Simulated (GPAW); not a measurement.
# Geometry or basis: what sets the conductance of N2 in line between two Ni chains

Aim: the conductance of N2 in line between two Ni chains after relaxation, and whether geometry, basis or functional moves it most.

Main program and level: GPAW 26.7.0; GPAW LCAO, PAW setups; relaxation of the junction within the symmetry of its start, lead ends held, in the first sound run; inputs show where later runs differ.

### Step 1. Starting point

The cell holds 18 atoms: 16 Ni and 2 N. Cell: a = 9.000 Å, b = 9.000 Å, c = 36.817 Å, α = 90.0°, β = 90.0°, γ = 90.0°. Regions: left lead, 8 atoms (8 Ni); channel, 2 atoms (2 N); right lead, 8 atoms (8 Ni). Vacuum lies along a and b. The structure is stacked along c, and the current runs across the ab planes.

### Step 2. Relaxation

Transmission follows bond lengths closely, so the atoms between the held lead ends are relaxed first, within whatever symmetry the start has.

run.py reads:

```python
import json
from ase import Atoms
from ase.constraints import FixAtoms
from ase.optimize import BFGS
from gpaw import GPAW, FermiDirac

device = Atoms(
    ['Ni', 'Ni', 'Ni', 'Ni', 'Ni', 'Ni', 'Ni', 'Ni', 'N', 'N', 'Ni', 'Ni', 'Ni', 'Ni', 'Ni', 'Ni', 'Ni', 'Ni'],
    positions=[
        [4.50000, 4.50000, 1.08000],
        [4.50000, 4.50000, 3.24000],
        [4.50000, 4.50000, 5.40000],
        [4.50000, 4.50000, 7.56000],
        [4.50000, 4.50000, 9.72000],
        [4.50000, 4.50000, 11.88000],
        [4.50000, 4.50000, 14.04000],
        [4.50000, 4.50000, 16.20000],
        [4.50000, 4.50000, 17.83830],
        [4.50000, 4.50000, 18.97830],
        [4.50000, 4.50000, 20.61660],
        [4.50000, 4.50000, 22.77660],
        [4.50000, 4.50000, 24.93660],
        [4.50000, 4.50000, 27.09660],
        [4.50000, 4.50000, 29.25660],
        [4.50000, 4.50000, 31.41660],
        [4.50000, 4.50000, 33.57660],
        [4.50000, 4.50000, 35.73660]],
    cell=[[9.0, 0.0, 0.0], [0.0, 9.0, 0.0], [0.0, 0.0, 36.8166]],
    pbc=True,
    magmoms=[1.0, 1.0, 1.0, 1.0, 1.0, 1.0, 1.0, 1.0, 0.0, 0.0, 1.0, 1.0, 1.0, 1.0, 1.0, 1.0, 1.0, 1.0])

device.set_constraint(FixAtoms([0, 1, 2, 3, 4, 5, 6, 11, 12, 13, 14, 15, 16, 17]))
device.calc = GPAW(mode='lcao', basis='dzp', xc='PBE', h=0.18,
                   kpts={'size': (1, 1, 2), 'gamma': True},
                   symmetry={'tolerance': 1e-3, 'extra_ids': [1, 1, 1, 1, 1, 1, 1, 0, 0, 0, 0, 1, 1, 1, 1, 1, 1, 1]},
                   occupations=FermiDirac(0.1), maxiter=250,
                   mixer=dict(beta=0.05, nmaxold=8, weight=100.0),
                   convergence=dict(density=0.0001), txt='relax.txt')
path = []
opt = BFGS(device, maxstep=0.15)
opt.attach(lambda: path.append((device.get_potential_energy(), device.positions.tolist(), device.get_forces().tolist())))
relaxed = bool(opt.run(fmax=0.05, steps=50))
json.dump(dict(relaxed=relaxed, path=path, positions=device.positions.tolist(), moments=device.get_magnetic_moments().tolist(),
               forces=device.get_forces(apply_constraint=False).tolist()), open('result.json', 'w'))
```

Run with:

```sh
OMP_NUM_THREADS=1 OPENBLAS_NUM_THREADS=1 python run.py
```

What it wrote:

```text
Step          Energy          fmax
BFGS:    0      -72.424270        2.377433
BFGS:    1      -72.596738        2.864368
BFGS:    2      -72.670022        0.733242
BFGS:    3      -72.685618        0.030519
```

Run time: 44 min. Hardware: 1 thread of Arm Neoverse V2, shared host; peak memory 2.1 GiB.

The steps of the relaxation:

```csv
step,energy less that of the first step (eV),largest force (eV/Å)
1,0.0000,2.3774
2,-0.3202,2.8644
3,-0.3961,0.7332
4,-0.4103,0.0305
```

The atoms that moved most (Å):

```csv
atom,dx,dy,dz,length
Ni8,0.000,0.000,-0.071,0.071
Ni11,0.000,0.000,0.071,0.071
N9,0.000,0.000,-0.012,0.012
N10,0.000,0.000,0.012,0.012
```

This step gave:

```yaml
sum_of_the_site_moments: 18.19 μB
```

Site moment by atom:

```csv
atom,site moment (μB)
Ni1,1.20
Ni2,1.21
Ni3,1.19
Ni4,1.21
Ni5,1.20
Ni6,1.18
Ni7,1.19
Ni8,0.73
N9,-0.02
N10,-0.02
Ni11,0.73
Ni12,1.19
Ni13,1.18
Ni14,1.20
Ni15,1.21
Ni16,1.19
Ni17,1.21
Ni18,1.20
```

The relaxation lowered the energy of the cell by 0.410 eV (energies extrapolated to zero smearing; the optimiser's log prints free energies). The largest force left on a free atom is 0.031 eV/Å.

### Step 3. GPAW, dzp

Localised orbitals split the wire into layers that couple to their neighbours alone, which is what the Green's function method needs; double zeta with polarisation is the usual level for numbers.

This step: GPAW LCAO, PAW setups; Landauer transmission from Green's functions with principal layers (ASE), zero bias (GPAW 26.7.0).

run.py reads:

```python
import json
import numpy as np
from ase import Atoms
from ase.transport.calculators import TransportCalculator
from gpaw import GPAW, FermiDirac
from gpaw.lcao.tools import get_lcao_hamiltonian
from scipy.linalg import eigh

# The junction with lead layers at both ends, along the third cell vector
device = Atoms(
    ['Ni', 'Ni', 'Ni', 'Ni', 'Ni', 'Ni', 'Ni', 'Ni', 'N', 'N', 'Ni', 'Ni', 'Ni', 'Ni', 'Ni', 'Ni', 'Ni', 'Ni'],
    positions=[
        [4.50000, 4.50000, 1.08000],
        [4.50000, 4.50000, 3.24000],
        [4.50000, 4.50000, 5.40000],
        [4.50000, 4.50000, 7.56000],
        [4.50000, 4.50000, 9.72000],
        [4.50000, 4.50000, 11.88000],
        [4.50000, 4.50000, 14.04000],
        [4.50000, 4.50000, 16.12853],
        [4.50000, 4.50000, 17.82608],
        [4.50000, 4.50000, 18.99052],
        [4.50000, 4.50000, 20.68807],
        [4.50000, 4.50000, 22.77660],
        [4.50000, 4.50000, 24.93660],
        [4.50000, 4.50000, 27.09660],
        [4.50000, 4.50000, 29.25660],
        [4.50000, 4.50000, 31.41660],
        [4.50000, 4.50000, 33.57660],
        [4.50000, 4.50000, 35.73660]],
    cell=[[9.0, 0.0, 0.0], [0.0, 9.0, 0.0], [0.0, 0.0, 36.8166]],
    pbc=True,
    magmoms=[1.0, 1.0, 1.0, 1.0, 1.0, 1.0, 1.0, 1.0, 0.0, 0.0, 1.0, 1.0, 1.0, 1.0, 1.0, 1.0, 1.0, 1.0])

# One principal layer of the lead: the first 5 atoms of the device
lead = Atoms(
    ['Ni', 'Ni', 'Ni', 'Ni', 'Ni'],
    positions=[
        [4.50000, 4.50000, 1.08000],
        [4.50000, 4.50000, 3.24000],
        [4.50000, 4.50000, 5.40000],
        [4.50000, 4.50000, 7.56000],
        [4.50000, 4.50000, 9.72000]],
    cell=[[9.0, 0.0, 0.0], [0.0, 9.0, 0.0], [0.0, 0.0, 10.8]],
    pbc=True,
    magmoms=[1.0, 1.0, 1.0, 1.0, 1.0])

settings = dict(mode='lcao', basis='dzp', xc='PBE', h=0.18,
                occupations=FermiDirac(0.1), maxiter=250,
                mixer=dict(beta=0.05, nmaxold=8, weight=100.0),
                convergence=dict(density=0.0001))
energies = np.arange(-2, 2 + 1e-9, 0.025)
eta = 0.0001
n1, n2 = 1, 1
# k and -k transmit alike, so half of the mesh across the current serves
mesh = [(i, j) for i in range(n1) for j in range(n2) if (i, j) <= (-i % n1, -j % n2)]
weights = np.array([1 if (i, j) == (-i % n1, -j % n2) else 2 for i, j in mesh]) / (n1 * n2)

# [... helper functions left out ...]
fermi_lead = ground_state(lead, (1, 1, 11), 'lead.txt')
fermi_device = ground_state(device, (1, 1, 2), 'device.txt')
# [... loop over the mesh left out, but for ...]
        # Shift the lead onto the potential of the device's first layer
        shift = ((H[:, 0, 0] - H0[:, 0, 0]) / S0[0, 0]).real.mean()
# [...]
kT = 8.617333e-5 * 300
bias = [0.1, 0.2, 0.5, 1.0, 1.5, 2.0]
# [... integrals and printing left out ...]
```

What it wrote:

```text
basis functions: device 458, principal layer 135
Fermi level: lead -3.4910 eV, device -3.4774 eV; lead shifted by -0.0079 eV
largest coupling past the next layer 1.00e-05 eV, largest misfit of the first layer 0.090 eV
  E-E_F (eV)   T up        T down      [channel counts left out]
    -2.000    1.7942e+00  3.2286e-02
    -1.975    1.8048e+00  3.3217e-02
    -1.950    1.8189e+00  3.4192e-02
    -1.925    1.8358e+00  3.5212e-02
    -1.900    1.8545e+00  8.3025e-01
    -1.875    1.8739e+00  1.2071e+00
    -1.850    1.8929e+00  1.5367e+00
    -1.825    1.9108e+00  1.6689e+00
    -1.800    1.9270e+00  1.6881e+00
    -1.775    1.9418e+00  1.6651e+00
    -1.750    1.9528e+00  1.6366e+00
    -1.725    1.9625e+00  1.6198e+00
    -1.700    1.9702e+00  1.6201e+00
    -1.675    1.9764e+00  1.6368e+00
    -1.650    1.9814e+00  1.6667e+00
    -1.625    1.9856e+00  1.7061e+00
[...]
1.825    1.6718e-02  1.8986e-02
     1.850    1.6650e-02  1.8882e-02
     1.875    1.6580e-02  1.8774e-02
     1.900    1.6507e-02  1.8662e-02
     1.925    1.6432e-02  1.8547e-02
     1.950    1.6354e-02  1.8428e-02
     1.975    1.6274e-02  1.8306e-02
     2.000    1.0138e-01  1.8180e-02
conductance at 300 K: 0.89107 G0 a cell; thermopower 2.694 uV/K
current from the zero-bias T(E) at 0.1 V: 6.9064 uA
current from the zero-bias T(E) at 0.2 V: 13.825 uA
current from the zero-bias T(E) at 0.5 V: 34.619 uA
current from the zero-bias T(E) at 1.0 V: 66.768 uA
current from the zero-bias T(E) at 1.5 V: 95.84 uA
current from the zero-bias T(E) at 2.0 V: 136.8 uA
```

It took 14 min on 1 thread; peak memory 2.4 GiB.

This step gave:

```yaml
conductance: 0.8911 G₀
largest_coupling_past_the_next_principal_layer: 1.00e-5 eV
largest_misfit_of_the_first_principal_layer: 0.08969 eV
shift_that_aligns_the_lead: -0.007922 eV
basis_functions_of_the_junction: 458
basis_functions_of_a_principal_layer: 135
transmission_at_the_fermi_level_spin_up: 0.02349
transmission_at_the_fermi_level_spin_down: 1.757
```

Each spin. The transmission, zone mean by energy, zero at the Fermi level:

```csv
energy (eV),"T, spin up","T, spin down"
-2.000,1.79,0.0323
-1.800,1.93,1.69
-1.600,1.99,1.75
-1.425,2.03,2.16
-1.400,2.03,2.12
-1.200,2.10,2.04
-1.000,2.11,1.97
-0.800,2.29,1.98
-0.775,2.88,1.98
-0.600,0.0629,1.98
-0.400,0.0333,1.97
-0.200,0.0265,1.90
0.000,0.0235,1.76
0.200,0.0216,1.64
0.400,0.0201,1.28
0.600,0.0191,0.559
0.800,0.0184,0.0284
1.000,0.0179,0.0238
1.200,0.0177,0.0216
1.400,0.0175,0.0205
1.600,0.0172,0.0198
1.800,0.0168,0.0191
2.000,0.101,0.0182
```

Not self-consistent under bias; the bias window is split evenly. The current through one cell, from the zero-bias transmission by bias:

```csv
bias (V),"current through one cell, from the zero-bias transmission (μA)"
0.100,6.91
0.200,13.8
0.500,34.6
1.000,66.8
1.500,95.8
2.000,137
```

Table of transmission of the three most open eigenchannels by energy, zero at the Fermi level:

```csv
energy (eV),channel 1 up,channel 2 up,channel 3 up,channel 1 down,channel 2 down,channel 3 down
-2.000,0.875,0.875,0.0440,0.0323,1.1e-8,0
-1.800,0.939,0.939,0.0486,0.823,0.823,0.0411
-1.600,0.968,0.968,0.0539,0.848,0.848,0.0559
-1.400,0.984,0.984,0.0651,0.980,0.980,0.155
-1.200,0.997,0.997,0.105,0.980,0.980,0.0784
-1.000,0.969,0.969,0.172,0.949,0.949,0.0673
-0.800,0.945,0.945,0.400,0.959,0.959,0.0610
-0.600,0.0629,1.2e-8,2.5e-10,0.960,0.960,0.0566
-0.400,0.0333,1.3e-8,0,0.954,0.954,0.0554
-0.200,0.0265,1.3e-8,0,0.920,0.920,0.0568
0.000,0.0235,1.3e-8,0,0.844,0.844,0.0656
0.200,0.0216,1.3e-8,0,0.776,0.776,0.0901
0.400,0.0201,1.3e-8,0,0.588,0.588,0.101
0.600,0.0191,1.3e-8,0,0.259,0.259,0.0403
0.800,0.0184,1.3e-8,0,0.0284,1.3e-8,1.2e-11
1.000,0.0179,1.3e-8,0,0.0238,1.3e-8,0
1.200,0.0177,1.3e-8,0,0.0216,1.3e-8,0
1.400,0.0175,1.3e-8,0,0.0205,1.3e-8,0
1.600,0.0172,1.3e-8,0,0.0198,1.3e-8,1.3e-12
1.800,0.0168,1.3e-8,3.7e-12,0.0191,1.3e-8,1.5e-11
2.000,0.0426,0.0426,0.0162,0.0182,1.3e-8,3.8e-10
```

Couplings past the next layer reach 1.0e-5 eV, small enough to drop; the matrix elements of the cell's first layer differ from the bulk lead's by up to 0.090 eV. That layer keeps its own values in the calculation, and only beyond it is the lead taken as perfect. The Fermi levels of lead and junction count from different zeros of potential, one for each periodic cell; with both set to zero, the small remaining shift is what aligns them. By hand: G = 0.8911 × 77.48 μS = 69.0 μS, a resistance of 14.5 kΩ; at 0.1 V a linear junction would pass 6.90 μA, and the integral over the bias window gives 6.91 μA.

### Step 4. Single-zeta polarised basis

One radial function a shell plus polarisation makes the matrices smaller; the question is what that costs.

Edit run.py of step 3 so:

```diff
@@ -47,3 +47,3 @@
 
-settings = dict(mode='lcao', basis='dzp', xc='PBE', h=0.18,
+settings = dict(mode='lcao', basis='szp(dzp)', xc='PBE', h=0.18,
                 occupations=FermiDirac(0.1), maxiter=250,
```

What it wrote:

```text
basis functions: device 258, principal layer 75
Fermi level: lead -3.1152 eV, device -3.1296 eV; lead shifted by -0.0513 eV
largest coupling past the next layer 1.01e-05 eV, largest misfit of the first layer 0.500 eV
  E-E_F (eV)   T up        T down      [channel counts left out]
    -2.000    1.9195e+00  3.3018e-02
    -1.975    1.9231e+00  3.3656e-02
    -1.950    1.9287e+00  3.4364e-02
    -1.925    1.9375e+00  3.5157e-02
    -1.900    1.9526e+00  3.6057e-02
    -1.875    2.0005e+00  3.7094e-02
    -1.850    1.8876e+00  1.0472e+00
    -1.825    1.9391e+00  1.6093e+00
    -1.800    1.9582e+00  1.8050e+00
    -1.775    1.9722e+00  1.8980e+00
    -1.750    1.9837e+00  1.9359e+00
    -1.725    1.9934e+00  1.9573e+00
    -1.700    2.0014e+00  2.0304e+00
    -1.675    2.0078e+00  2.0343e+00
    -1.650    2.0127e+00  2.0507e+00
    -1.625    2.0164e+00  2.0719e+00
[...]
1.825    1.1478e+00  1.2222e+00
     1.850    1.1646e+00  1.2499e+00
     1.875    1.1806e+00  1.2733e+00
     1.900    1.1960e+00  1.2932e+00
     1.925    1.2344e+00  1.3100e+00
     1.950    1.2268e+00  1.3243e+00
     1.975    1.2412e+00  1.3366e+00
     2.000    1.2552e+00  1.3471e+00
conductance at 300 K: 0.96681 G0 a cell; thermopower 3.014 uV/K
current from the zero-bias T(E) at 0.1 V: 7.4814 uA
current from the zero-bias T(E) at 0.2 V: 14.911 uA
current from the zero-bias T(E) at 0.5 V: 36.682 uA
current from the zero-bias T(E) at 1.0 V: 70.677 uA
current from the zero-bias T(E) at 1.5 V: 97.414 uA
current from the zero-bias T(E) at 2.0 V: 138.09 uA
```

Elapsed: 26 min, on 1 thread; peak memory 2.3 GiB.

Numbers from this step:

| Quantity | Value |
| --- | --- |
| conductance | 0.9668 G₀ |
| largest coupling past the next principal layer | 1.01e-5 eV |
| largest misfit of the first principal layer | 0.5003 eV |
| shift that aligns the lead | -0.05128 eV |
| basis functions of the junction | 258 |
| basis functions of a principal layer | 75 |
| transmission at the Fermi level, spin up | 0.02713 |
| transmission at the Fermi level, spin down | 1.914 |

Each spin. Transmission, zone mean against energy, zero at the Fermi level:

```csv
energy (eV),"T, spin up","T, spin down"
-2.000,1.92,0.0330
-1.800,1.96,1.81
-1.600,2.02,2.09
-1.575,2.02,2.23
-1.400,2.04,2.06
-1.200,2.08,2.00
-1.000,2.16,2.02
-0.850,2.60,2.00
-0.800,1.96,2.00
-0.600,0.0382,2.03
-0.400,0.0297,1.98
-0.200,0.0278,1.96
0.000,0.0271,1.91
0.200,0.0262,1.70
0.400,0.0249,1.52
0.600,0.0236,0.312
0.800,0.0225,0.0298
1.000,0.0218,0.0267
1.200,0.0217,0.0248
1.400,0.0721,0.0238
1.600,0.844,0.634
1.800,1.13,1.19
2.000,1.26,1.35
```

Not self-consistent under bias; the bias window is split evenly. The current through one cell, from the zero-bias transmission by bias:

```csv
bias (V),"current through one cell, from the zero-bias transmission (μA)"
0.100,7.48
0.200,14.9
0.500,36.7
1.000,70.7
1.500,97.4
2.000,138
```

The transmission of the three most open eigenchannels by energy, zero at the Fermi level:

```csv
energy (eV),channel 1 up,channel 2 up,channel 3 up,channel 1 down,channel 2 down,channel 3 down
-2.0000,0.933,0.933,0.0530,0.0330,9.6e-10,0
-1.7500,0.966,0.966,0.0520,0.944,0.944,0.0478
-1.5000,0.986,0.986,0.0542,0.994,0.994,0.0824
-1.2500,0.997,0.997,0.0832,0.966,0.966,0.0700
-1.0000,0.976,0.976,0.204,0.977,0.977,0.0626
-0.7500,0.928,0.928,0.0777,0.974,0.974,0.0593
-0.5000,0.0323,1.0e-9,0,0.978,0.978,0.0624
-0.2500,0.0281,1.0e-9,0,0.948,0.948,0.0624
0.0000,0.0271,9.8e-10,0,0.920,0.920,0.0727
0.2500,0.0259,9.6e-10,0,0.789,0.789,0.0913
0.5000,0.0242,9.4e-10,0,0.513,0.513,0.0398
0.7500,0.0227,9.2e-10,0,0.0309,1.5e-9,2.3e-10
1.0000,0.0218,9.0e-10,0,0.0267,1.4e-9,5.6e-12
1.2500,0.0217,8.8e-10,2.5e-10,0.0245,1.4e-9,1.1e-10
1.5000,0.243,0.243,0.0219,0.0235,9.7e-8,9.7e-8
1.7500,0.533,0.533,0.0215,0.542,0.542,0.0230
2.0000,0.618,0.618,0.0199,0.663,0.663,0.0219
```

Site moment by atom:

```csv
atom,site moment (μB)
Ni1,1.31
Ni2,1.30
Ni3,1.31
Ni4,1.31
Ni5,1.30
Ni6,1.31
Ni7,1.29
Ni8,0.81
N9,-0.04
N10,-0.04
Ni11,0.81
Ni12,1.29
Ni13,1.31
Ni14,1.30
Ni15,1.31
Ni16,1.31
Ni17,1.30
Ni18,1.31
```

The conductance, 0.967 G₀, lies 8.5 % above that of the dzp run. The first layer now differs from the lead by 0.50 eV after a shift of -0.051 eV, a far poorer match of lead and junction than at the start, whatever the conductance shows.

### Step 5. GPAW, sz: basis = "sz(dzp)"

The minimal basis is the cheapest rung: no second zeta and no polarisation.

Edit run.py of step 4 so:

```diff
@@ -47,3 +47,3 @@
 
-settings = dict(mode='lcao', basis='szp(dzp)', xc='PBE', h=0.18,
+settings = dict(mode='lcao', basis='sz(dzp)', xc='PBE', h=0.18,
                 occupations=FermiDirac(0.1), maxiter=250,
```

What it wrote:

```text
basis functions: device 200, principal layer 60
Fermi level: lead -3.1488 eV, device -3.1681 eV; lead shifted by -0.0482 eV
largest coupling past the next layer 1.02e-05 eV, largest misfit of the first layer 0.529 eV
  E-E_F (eV)   T up        T down      [channel counts left out]
    -2.000    1.9356e+00  3.1028e-02
    -1.975    1.9430e+00  3.1377e-02
    -1.950    1.9515e+00  3.1753e-02
[...]
1.975    1.1321e+00  1.2739e+00
     2.000    1.1359e+00  1.2740e+00
conductance at 300 K: 1.0385 G0 a cell; thermopower 1.539 uV/K
current from the zero-bias T(E) at 0.1 V: 8.0386 uA
current from the zero-bias T(E) at 0.2 V: 16.035 uA
current from the zero-bias T(E) at 0.5 V: 39.595 uA
current from the zero-bias T(E) at 1.0 V: 76.983 uA
current from the zero-bias T(E) at 1.5 V: 104.26 uA
current from the zero-bias T(E) at 2.0 V: 145.64 uA
```

It took 22 min on 1 thread; peak memory 2.3 GiB.

This step gave:

```
conductance                                    : 1.038 G₀
largest coupling past the next principal layer : 1.02e-5 eV
largest misfit of the first principal layer    : 0.5294 eV
shift that aligns the lead                     : -0.04816 eV
basis functions of the junction                : 200
basis functions of a principal layer           : 60
transmission at the Fermi level, spin up       : 0.03720
transmission at the Fermi level, spin down     : 2.046
```

The conductance, 1.04 G₀, lies 17 % above that of the dzp run. The first layer now differs from the lead by 0.53 eV after a shift of -0.048 eV, a far poorer match of lead and junction than at the start, whatever the conductance shows.

### Step 6. revPBE in the dzp basis: xc = "revPBE"

Back in the dzp basis, the functional changes from PBE to revPBE, to set the spread between functionals beside that between bases.

Edit run.py of step 5 so:

```diff
@@ -47,3 +47,3 @@
 
-settings = dict(mode='lcao', basis='sz(dzp)', xc='PBE', h=0.18,
+settings = dict(mode='lcao', basis='dzp', xc='revPBE', h=0.18,
                 occupations=FermiDirac(0.1), maxiter=250,
```

What it wrote:

```text
basis functions: device 458, principal layer 135
Fermi level: lead -3.3607 eV, device -3.3478 eV; lead shifted by -0.0082 eV
largest coupling past the next layer 9.86e-06 eV, largest misfit of the first layer 0.094 eV
  E-E_F (eV)   T up        T down      [channel counts left out]
    -2.000    1.7921e+00  3.2298e-02
    -1.975    1.8048e+00  3.3237e-02
    -1.950    1.8208e+00  3.4219e-02
[...]
1.975    1.6587e-02  1.8664e-02
     2.000    6.9058e-02  1.8530e-02
conductance at 300 K: 0.88584 G0 a cell; thermopower 2.884 uV/K
current from the zero-bias T(E) at 0.1 V: 6.8666 uA
current from the zero-bias T(E) at 0.2 V: 13.75 uA
current from the zero-bias T(E) at 0.5 V: 34.493 uA
current from the zero-bias T(E) at 1.0 V: 66.764 uA
current from the zero-bias T(E) at 1.5 V: 94.75 uA
current from the zero-bias T(E) at 2.0 V: 135.43 uA
```

It took 16 min on 1 thread; peak memory 2.4 GiB.

This step gave:

```
conductance                                    : 0.8858 G₀
largest coupling past the next principal layer : 9.86e-6 eV
largest misfit of the first principal layer    : 0.09393 eV
shift that aligns the lead                     : -0.008198 eV
basis functions of the junction                : 458
basis functions of a principal layer           : 135
transmission at the Fermi level, spin up       : 0.02272
transmission at the Fermi level, spin down     : 1.747
```

Each spin. The transmission, zone mean by energy, zero at the Fermi level:

```csv
energy (eV),"T, spin up","T, spin down"
-2.000,1.79,0.0323
-1.900,1.86,0.795
-1.800,1.93,1.65
-1.700,1.98,1.59
-1.600,1.99,1.73
-1.500,2.01,1.93
-1.400,2.04,2.29
-1.300,2.08,2.08
-1.200,2.11,2.05
-1.100,2.13,2.01
-1.000,2.12,1.98
-0.900,2.19,1.98
-0.800,2.24,1.99
-0.775,2.53,1.99
-0.700,0.628,1.99
-0.600,0.0564,1.99
-0.500,0.0388,1.98
-0.400,0.0314,1.98
-0.300,0.0276,1.95
-0.200,0.0253,1.90
-0.100,0.0238,1.83
0.000,0.0227,1.75
0.100,0.0219,1.69
0.200,0.0212,1.63
0.300,0.0206,1.52
0.400,0.0201,1.29
0.500,0.0196,0.936
0.600,0.0192,0.576
0.700,0.0189,0.0340
0.800,0.0186,0.0293
0.900,0.0184,0.0263
1.000,0.0183,0.0243
1.100,0.0181,0.0230
1.200,0.0180,0.0220
1.300,0.0179,0.0214
1.400,0.0178,0.0209
1.500,0.0176,0.0206
1.600,0.0175,0.0202
1.700,0.0173,0.0199
1.800,0.0171,0.0195
1.900,0.0168,0.0190
2.000,0.0691,0.0185
```

The conductance, 0.886 G₀, lies 0.6 % below that of the dzp run.

(Part 1 of 2 ends here.)

[Logs are printed without paths, hosts, clocks, repeated set-up lines and the standing remarks that a program may print on its own settings, such as how far it seeks lower states.]

[Hosts, paths, dates, database ids (printed as entryN), source tags and the programs' standing remarks are cut or masked in the printed files.]
